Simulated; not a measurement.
## linear Be chain: period, moment and channels by functional

How many channels does the linear Be chain carry, and how sure is the answer?

Calculated with an electronic-structure code; DFT PBE, plane waves, PAW; relaxation of a chain's period, in the first sound run; inputs show where later runs differ.

This is a report of a sequence of runs, with most program output left out.

## (1) The starting structure

The cell holds 1 atom: 1 Be. Its edges and angles: a = 7.500 Å, b = 7.500 Å, c = 1.786 Å, α = 90.0°, β = 90.0°, γ = 90.0°. Vacuum lies along a and b. The structure's axis is c.

As a file:

```cif
data_structure
_symmetry_space_group_name_H-M 'P 1'
_symmetry_Int_Tables_number 1
_cell_length_a 7.5000
_cell_length_b 7.5000
_cell_length_c 1.7856
_cell_angle_alpha 90.000
_cell_angle_beta 90.000
_cell_angle_gamma 90.000
_cell_volume 100.44
loop_
_atom_site_label
_atom_site_type_symbol
_atom_site_fract_x
_atom_site_fract_y
_atom_site_fract_z
_atom_site_occupancy
Be1 Be 0.50000 0.50000 0.00000 1
```

## (2) Relaxation of atoms and period, level PBE, cutoff 420 eV

Band widths follow the bond lengths, so the chain is relaxed first. The atoms and the third cell vector are free; the box across stays fixed as vacuum. Moments are seeded so that a magnetic state can form if it lies lower. A Fermi-Dirac smearing is set since the result may be a metal. The pressure printed is a third of the stress's trace over the whole box, vacuum included; only the stress along the axis is relaxed.

The input, input.yaml:

```yaml
crystal:
  lattice:
    - [7.5, 0.0, 0.0]
    - [0.0, 7.5, 0.0]
    - [0.0, 0.0, 1.7856]
  atoms:
    - { symbol: Be, position: [0.5, 0.5, 0.0], spin: 0.5 }
magnetization:
  spin_polarized: true
kpoints:
  mp_grid: { grid: [1, 1, 45] }
scf:
  occupations: { method: fermi_dirac, width: 0.05 }
hamiltonian:
  xc: pbe
relax:
  cell: { fix: [a, b, alpha, beta, gamma] }
  max_steps: 60
```

Command:

```
dft run input.yaml --threads 4 --pin off --max-ram 8192MiB --backend cpu --events-out ev --progress --plain --runs-dir out
```

Run time: 8.7 s. Hardware: 4 threads of Intel Xeon 6975P-C (Granite Rapids), shared host; peak memory 0.37 GiB; 16 s of CPU time.

Relaxation path:

| step | energy less that of the first step (eV) | largest force component (eV/Å) | pressure (GPa) | volume (Å³) |
| --- | --- | --- | --- | --- |
| 1 | 0.0000 | 0.0000 | 3.32 | 100.44 |
| 2 | -0.2541 | 0.0000 | 2.24 | 105.34 |
| 3 | -0.4217 | 0.0000 | 1.41 | 110.23 |
| 4 | -0.5236 | 0.0000 | 0.66 | 115.25 |
| 5 | -0.5602 | 0.0000 | 0.05 | 120.12 |
| 6 | -0.5612 | 0.0000 | -0.05 | 121.05 |
| 7* | -0.5633 | 0.0000 | -0.04 | 121.05 |
| 8 | -0.5634 | 0.0000 | -0.06 | 121.25 |
| 9* | -0.5634 | 0.0000 | -0.06 | 121.25 |

Relaxation steps marked * repeat the geometry before them on a plane-wave basis chosen anew for their cell, so energy and pressure can jump there.

| cell as run | before | after | change |
| --- | --- | --- | --- |
| c (Å) | 1.786 | 2.156 | +20.7 % |

Final coordinates:

```
Be
1.0
     7.50000    0.00000    0.00000
     0.00000    7.50000    0.00000
     0.00000    0.00000    2.15554
Be
1
Direct
  0.50000 0.50000 0.00000
```

Numbers from this step:

```
energy at zero smearing    : -90.3842 eV
cell length along the wire : 2.156 Å
```

The cell's length comes to 2.156 Å with no moment. That is +21 % against the start, more than a small adjustment.

The cell grew by 20.7 % in its periodic edges.

## (3) The perfect wire, level PBE, k-mesh 1×1×38

This step: DFT PBE, plane waves, PAW; channels and complex bands of a perfect chain.

At the relaxed period the Bloch states of the perfect chain are found at each energy: those that move forward count the open channels, and those that decay describe how a disturbance dies away inside the wire itself. An energy step of 0.035 eV is under the 0.039 eV that the program asks for its thermal average at 300 K.

The input, input.yaml:

```yaml
crystal:
  lattice:
    - [7.5, 0.0, 0.0]
    - [0.0, 7.5, 0.0]
    - [0.0, 0.0, 2.1555388428]
  atoms:
    - { symbol: Be, position: [0.5, 0.5, 0.0] }
kpoints:
  mp_grid: { grid: [1, 1, 38] }
  band_path: { path: ["Γ", Z], npoints: 60 }
scf:
  occupations: { method: fermi_dirac, width: 0.05 }
hamiltonian:
  xc: pbe
output:
  transmission:
    e_range: [-2, 2]
    de: 0.035
    kmesh: [1, 1]
    reduced_basis: true
    leads: [[0, 0]]
  dos: { projected: true, e_range: [-6, 4] }
  write_potential: true
  write_density: true
  volumetric_format: npy
  elf: true
```

Elapsed: 17 s, on 4 threads; peak memory 0.43 GiB.

Numbers from this step:

```
channels at the energy nearest the Fermi level, one spin        : 0
conductance of the lead as this run defines it                  : 0.001416 G₀
slowest decay in the lead at the energy nearest the Fermi level : 0.1316 Å⁻¹
band gap                                                        : 0.3979 eV
```

Table of open channels of the lead, one spin by energy, zero at the Fermi level:

| energy (eV) | open channels of the lead, one spin |
| --- | --- |
| -2.000 | 1 |
| -1.790 | 1 |
| -1.615 | 1 |
| -1.405 | 1 |
| -1.195 | 1 |
| -0.985 | 1 |
| -0.810 | 1 |
| -0.600 | 1 |
| -0.390 | 1 |
| -0.215 | 1 |
| -0.005 | 0 |
| 0.205 | 0 |
| 0.415 | 2 |
| 0.590 | 2 |
| 0.800 | 2 |
| 1.010 | 2 |
| 1.185 | 2 |
| 1.395 | 2 |
| 1.605 | 2 |
| 1.815 | 2 |

The slowest values at each energy, most degenerate partners merged, listed up to 1.5 1/Å. Table of Im kz of the slowest decaying states by energy, zero at the Fermi level:

| energy (eV) | decay 1 (Å⁻¹) | decay 2 (Å⁻¹) | decay 3 (Å⁻¹) | decay 4 (Å⁻¹) |
| --- | --- | --- | --- | --- |
| -2.0000 | 0.772 | 1.12 | 1.25 | 1.41 |
| -1.7550 | 0.728 | 1.09 | 1.22 | 1.39 |
| -1.5100 | 0.681 | 1.06 | 1.20 | 1.37 |
| -1.2650 | 0.631 | 1.03 | 1.17 | 1.34 |
| -0.9850 | 0.568 | 0.993 | 1.14 | 1.32 |
| -0.7400 | 0.507 | 0.958 | 1.11 | 1.29 |
| -0.4950 | 0.437 | 0.922 | 1.08 | 1.27 |
| -0.2500 | 0.354 | 0.885 | 1.05 | 1.24 |
| -0.0050 | 0.132 | 0.242 | 0.845 | 1.02 |
| 0.2400 | 0.196 | 0.804 | 0.985 | 1.19 |
| 0.4850 | 0.237 | 0.761 | 0.951 | 1.16 |
| 0.7650 | 0.270 | 0.708 | 0.912 | 1.13 |
| 1.0100 | 0.290 | 0.658 | 0.876 | 1.10 |
| 1.2550 | 0.306 | 0.604 | 0.838 | 1.07 |
| 1.5000 | 0.316 | 0.545 | 0.799 | 1.04 |
| 1.7450 | 0.323 | 0.478 | 0.758 | 1.01 |

Electronic bands along the path, in eV, zero at the Fermi level; v1 is the highest filled band, c1 the lowest empty one:

| point | v1 | c1 | c2 | c3 | c4 |
| --- | --- | --- | --- | --- | --- |
| Γ | -3.99 | 0.23 | 0.23 | 2.58 | 3.95 |
| halfway | -2.61 | 2.17 | 2.17 | 4.42 | 5.98 |
| Z | -0.17 | 4.74 | 6.70 | 6.70 | 9.65 |

Valence density in the ca plane at fractional y = 0.500, with atoms of Be within 0.2 Å of it. It is the smooth field of the valence electrons, not physical close to the nuclei.

Ten even steps from '0' (0.00 e/Å³) to '9' (0.43 e/Å³), each cell a mean:
```
00000000000
00000000000
00000000000
00000000000
00000000000
00000000000
00000000000
01111111111
11222222221
22345555432
12578888752
12699999962
12688998862
22456666542
22233333322
11111111111
00000000000
00000000000
00000000000
00000000000
00000000000
00000000000
00000000000
00000000000
```
Columns run along c (2.2 Å), rows up along a (7.5 Å). Atoms in or near the plane, at fractional coordinates: Be at (0.00, 0.50).

ELF in the ca plane at fractional y = 0.500, with atoms of Be within 0.2 Å of it. It is the smooth field of the valence electrons, not physical close to the nuclei.

Ten even steps from '0' (0.00 × 1e-1) to '9' (10.00 × 1e-1), each cell a mean:
```
00000000000
00000000000
00000000000
00000000000
00001111000
00123443210
11246776421
22478998742
12689999862
02799999972
01899999981
04999999994
02999999992
01799999971
12699999962
22579999752
12357887532
01134554311
00012222100
00000000000
00000000000
00000000000
00000000000
00000000000
```
Columns run along c (2.2 Å), rows up along a (7.5 Å). Atoms in or near the plane, at fractional coordinates: Be at (0.00, 0.50).

Electrostatic potential energy in the ca plane at fractional y = 0.500, with atoms of Be within 0.2 Å of it. With pseudopotentials it is smooth inside the atoms' cores, unlike the true potential.

Ten even steps from '0' (-38 eV) to '9' (1 eV), each cell a mean:
```
99999999999
99999999999
99999999999
99999999999
99999999999
99999999999
99999999999
99999999999
88899999988
55688998865
00268998620
00047887400
00158888510
23578998753
77889999887
99999999999
99999999999
99999999999
99999999999
99999999999
99999999999
99999999999
99999999999
99999999999
```
Columns run along c (2.2 Å; values clipped at the 3rd and 97th percentile), rows up along a (7.5 Å). Atoms in or near the plane, at fractional coordinates: Be at (0.00, 0.50).

By hand: the program gives 1.9499 × 10^11 S/m² over the cell's cross-section of 56.25 Å² = 5.625 × 10^-19 m², so one cell conducts 1.097 × 10^-7 S. Divided by G0 = 2e²/h = 7.748 × 10^-5 S this is 0.00142 G0, a resistance of 9117 kΩ.

At the computed energy nearest the Fermi level there are 0 channels a spin, and the thermal average gives 0.00142 G₀; the gap is 0.40 eV.

## (4) Relaxing the period

This step: DFT PBEsol, plane waves, PAW; relaxation of a chain's period.

The relaxation is repeated under another functional. PBEsol weakens PBE's gradient terms and usually lands between LDA and PBE.

The input, input.yaml:

```yaml
crystal:
  lattice:
    - [7.5, 0.0, 0.0]
    - [0.0, 7.5, 0.0]
    - [0.0, 0.0, 1.7856]
  atoms:
    - { symbol: Be, position: [0.5, 0.5, 0.0], spin: 0.5 }
magnetization:
  spin_polarized: true
kpoints:
  mp_grid: { grid: [1, 1, 45] }
scf:
  occupations: { method: fermi_dirac, width: 0.05 }
hamiltonian:
  xc: pbesol
relax:
  cell: { fix: [a, b, alpha, beta, gamma] }
  max_steps: 60
```

Wall time 8.3 s (4 threads); peak memory 0.36 GiB; 15 s of CPU time.

Step by step:

| step | energy less that of the first step (eV) | largest force component (eV/Å) | pressure (GPa) | volume (Å³) |
| --- | --- | --- | --- | --- |
| 1 | 0.0000 | 0.0000 | 3.30 | 100.44 |
| 2 | -0.2506 | 0.0000 | 2.20 | 105.34 |
| 3 | -0.4140 | 0.0000 | 1.36 | 110.23 |
| 4 | -0.5140 | 0.0000 | 0.67 | 115.25 |
| 5 | -0.5527 | 0.0000 | 0.06 | 120.28 |
| 6 | -0.5539 | 0.0000 | -0.05 | 121.26 |
| 7* | -0.5560 | 0.0000 | -0.03 | 121.26 |
| 8 | -0.5561 | 0.0000 | -0.06 | 121.51 |
| 9* | -0.5561 | 0.0000 | -0.06 | 121.51 |

Relaxation steps marked * repeat the geometry before them on a plane-wave basis chosen anew for their cell, so energy and pressure can jump there.

| cell as run | before | after | change |
| --- | --- | --- | --- |
| c (Å) | 1.786 | 2.160 | +21.0 % |

The relaxed structure:

```
Be
1.0
     7.50000    0.00000    0.00000
     0.00000    7.50000    0.00000
     0.00000    0.00000    2.16012
Be
1
Cartesian
  3.7500 3.7500 0.0000
```

The cell's length comes to 2.160 Å, +0.2 % against the first run, with no moment. That is +21 % against the start, more than a small adjustment.

The cell grew by 21.0 % in its periodic edges.

## (5) The perfect wire, level PBEsol, k-mesh 1×1×38

This step: DFT PBEsol, plane waves, PAW; channels and complex bands of a perfect chain.

The channels are counted again under PBEsol, at the period that it gave.

The input, input.yaml:

```yaml
crystal:
  lattice:
    - [7.5, 0.0, 0.0]
    - [0.0, 7.5, 0.0]
    - [0.0, 0.0, 2.1601234988]
  atoms:
    - { symbol: Be, position: [0.5, 0.5, 0.0] }
kpoints:
  mp_grid: { grid: [1, 1, 38] }
  band_path: { path: ["Γ", Z], npoints: 60 }
scf:
  occupations: { method: fermi_dirac, width: 0.05 }
hamiltonian:
  xc: pbesol
output:
  transmission:
    e_range: [-2, 2]
    de: 0.035
    kmesh: [1, 1]
    reduced_basis: true
    leads: [[0, 0]]
  dos: { projected: true, e_range: [-6, 4] }
```

Wall time 17 s (4 threads); peak memory 0.42 GiB.

At the computed energy nearest the Fermi level there are 0 channels a spin, and the thermal average gives 0.00450 G₀; the gap is 0.34 eV.

Between step 3 and this run (PBEsol) the value for the conductance of the lead as this run defines it moves from 0.00142 G₀ to 0.00450 G₀ (+218 %).

## (6) The relaxed wire

This step: DFT LDA, plane waves, PAW; relaxation of a chain's period.

The relaxation is repeated under another functional. LDA has no gradient terms and tends to overbind, so it marks the short end of the likely bond lengths.

The input, input.yaml:

```yaml
crystal:
  lattice:
    - [7.5, 0.0, 0.0]
    - [0.0, 7.5, 0.0]
    - [0.0, 0.0, 1.7856]
  atoms:
    - { symbol: Be, position: [0.5, 0.5, 0.0], spin: 0.5 }
magnetization:
  spin_polarized: true
kpoints:
  mp_grid: { grid: [1, 1, 45] }
scf:
  occupations: { method: fermi_dirac, width: 0.05 }
hamiltonian:
  xc: lda
relax:
  cell: { fix: [a, b, alpha, beta, gamma] }
  max_steps: 60
```

It took 5.4 s on 4 threads; peak memory 0.34 GiB.

The steps of the relaxation:

| step | energy less that of the first step (eV) | largest force component (eV/Å) | pressure (GPa) | volume (Å³) |
| --- | --- | --- | --- | --- |
| 1 | 0.0000 | 0.0000 | 3.12 | 100.44 |
| 2 | -0.2355 | 0.0000 | 2.04 | 105.34 |
| 3 | -0.3850 | 0.0000 | 1.21 | 110.23 |
| 4 | -0.4711 | 0.0000 | 0.53 | 115.25 |
| 5 | -0.4973 | 0.0000 | -0.07 | 120.28 |
| 6* | -0.4995 | 0.0000 | -0.05 | 120.28 |

Relaxation steps marked * repeat the geometry before them on a plane-wave basis chosen anew for their cell, so energy and pressure can jump there.

| cell as run | before | after | change |
| --- | --- | --- | --- |
| c (Å) | 1.786 | 2.138 | +19.8 % |

The relaxed structure:

```xyz
1
Lattice="7.5000 0.0000 0.0000 0.0000 7.5000 0.0000 0.0000 0.0000 2.1383" Properties=species:S:1:pos:R:3
Be    3.7500    3.7500    0.0000
```

The cell's length comes to 2.138 Å, -0.8 % against the first run, with no moment. That is +20 % against the start, more than a small adjustment.

The cell grew by 19.8 % in its periodic edges.

## (7) The perfect wire, level LDA, k-mesh 1×1×38

This step: DFT LDA, plane waves, PAW; channels and complex bands of a perfect chain.

The channels are counted again under LDA, at the period that it gave.

The input, input.yaml:

```yaml
crystal:
  lattice:
    - [7.5, 0.0, 0.0]
    - [0.0, 7.5, 0.0]
    - [0.0, 0.0, 2.138256]
  atoms:
    - { symbol: Be, position: [0.5, 0.5, 0.0] }
kpoints:
  mp_grid: { grid: [1, 1, 38] }
  band_path: { path: ["Γ", Z], npoints: 60 }
scf:
  occupations: { method: fermi_dirac, width: 0.05 }
hamiltonian:
  xc: lda
output:
  transmission:
    e_range: [-2, 2]
    de: 0.035
    kmesh: [1, 1]
    reduced_basis: true
    leads: [[0, 0]]
  dos: { projected: true, e_range: [-6, 4] }
```

The job ended after 14 s (4 threads; peak memory 0.4 GiB; 28 s of CPU time).

At the computed energy nearest the Fermi level there are 0 channels a spin, and the thermal average gives 0.0141 G₀; the gap is 0.29 eV.

For the conductance of the lead as this run defines it, step 3 gave 0.00142 G₀; this run, with LDA and another cell, gives 0.0141 G₀ (+895 %).

## (8) The relaxed wire

This step: DFT RPBE, plane waves, PAW; relaxation of a chain's period.

The relaxation is repeated under another functional. RPBE strengthens the exchange enhancement and tends to longer, weaker bonds than PBE.

The input, input.yaml:

```yaml
crystal:
  lattice:
    - [7.5, 0.0, 0.0]
    - [0.0, 7.5, 0.0]
    - [0.0, 0.0, 1.7856]
  atoms:
    - { symbol: Be, position: [0.5, 0.5, 0.0], spin: 0.5 }
magnetization:
  spin_polarized: true
kpoints:
  mp_grid: { grid: [1, 1, 45] }
scf:
  occupations: { method: fermi_dirac, width: 0.05 }
hamiltonian:
  xc: rpbe
relax:
  cell: { fix: [a, b, alpha, beta, gamma] }
  max_steps: 60
```

Run time: 9.6 s. Hardware: 4 threads; peak memory 0.36 GiB.

Relaxation path:

| step | energy less that of the first step (eV) | largest force component (eV/Å) | pressure (GPa) | volume (Å³) |
| --- | --- | --- | --- | --- |
| 1 | 0.0000 | 0.0000 | 3.47 | 100.44 |
| 2 | -0.2675 | 0.0000 | 2.38 | 105.34 |
| 3 | -0.4485 | 0.0000 | 1.55 | 110.23 |
| 4 | -0.5613 | 0.0000 | 0.75 | 115.25 |
| 5 | -0.6063 | 0.0000 | 0.12 | 120.15 |
| 6 | -0.6094 | 0.0000 | -0.06 | 121.85 |
| 7* | -0.6116 | 0.0000 | -0.05 | 121.85 |
| 8 | -0.6116 | 0.0000 | -0.06 | 122.03 |
| 9* | -0.6116 | 0.0000 | -0.06 | 122.03 |

Relaxation steps marked * repeat the geometry before them on a plane-wave basis chosen anew for their cell, so energy and pressure can jump there.

| cell as run | before | after | change |
| --- | --- | --- | --- |
| c (Å) | 1.786 | 2.169 | +21.5 % |

Final coordinates:

```xyz
1
Lattice="7.5000 0.0000 0.0000 0.0000 7.5000 0.0000 0.0000 0.0000 2.1695" Properties=species:S:1:pos:R:3
Be    3.7500    3.7500    0.0000
```

The cell's length comes to 2.169 Å, +0.6 % against the first run, with no moment. That is +21 % against the start, more than a small adjustment.

The cell grew by 21.5 % in its periodic edges.

## (9) The wire at its relaxed period, level RPBE, k-mesh 1×1×37

This step: DFT RPBE, plane waves, PAW; channels and complex bands of a perfect chain.

The channels are counted again under RPBE, at the period that it gave.

The input, input.yaml:

```yaml
crystal:
  lattice:
    - [7.5, 0.0, 0.0]
    - [0.0, 7.5, 0.0]
    - [0.0, 0.0, 2.1694563633]
  atoms:
    - { symbol: Be, position: [0.5, 0.5, 0.0] }
kpoints:
  mp_grid: { grid: [1, 1, 37] }
  band_path: { path: ["Γ", Z], npoints: 60 }
scf:
  occupations: { method: fermi_dirac, width: 0.05 }
hamiltonian:
  xc: rpbe
output:
  transmission:
    e_range: [-2, 2]
    de: 0.035
    kmesh: [1, 1]
    reduced_basis: true
    leads: [[0, 0]]
  dos: { projected: true, e_range: [-6, 4] }
```

The job ended after 17 s (4 threads; peak memory 0.41 GiB; 33 s of CPU time).

The open channels of the lead, one spin by energy, zero at the Fermi level:

energy (eV), open channels of the lead, one spin and a bar:
```
   -2.000       1.00 ###############
   -1.895       1.00 ###############
   -1.790       1.00 ###############
   -1.685       1.00 ###############
   -1.615       1.00 ###############
   -1.510       1.00 ###############
   -1.405       1.00 ###############
   -1.300       1.00 ###############
   -1.195       1.00 ###############
   -1.090       1.00 ###############
   -0.985       1.00 ###############
   -0.915       1.00 ###############
   -0.810       1.00 ###############
   -0.705       1.00 ###############
   -0.600       1.00 ###############
   -0.495       1.00 ###############
   -0.390       1.00 ###############
   -0.285       1.00 ###############
   -0.215       1.00 ###############
   -0.110       0.00 
   -0.005       0.00 
    0.100       0.00 
    0.205       0.00 
    0.310       2.00 ##############################
    0.415       2.00 ##############################
    0.485       2.00 ##############################
    0.590       2.00 ##############################
    0.695       2.00 ##############################
    0.800       2.00 ##############################
    0.905       2.00 ##############################
    1.010       2.00 ##############################
    1.115       2.00 ##############################
    1.185       2.00 ##############################
    1.290       2.00 ##############################
    1.395       2.00 ##############################
    1.500       2.00 ##############################
    1.605       2.00 ##############################
    1.710       2.00 ##############################
    1.815       2.00 ##############################
    1.885       2.00 ##############################
```

At the computed energy nearest the Fermi level there are 0 channels a spin, and the thermal average gives 5.1e-4 G₀; the gap is 0.45 eV.

(Part 1 of 2 ends here.)

[Logs are printed without paths, hosts, clocks, repeated set-up lines and the standing remarks that a program may print on its own settings, such as how far it seeks lower states.]

[Hosts, paths, dates, database ids (printed as entryN), source tags and the programs' standing remarks are cut or masked in the printed files.]
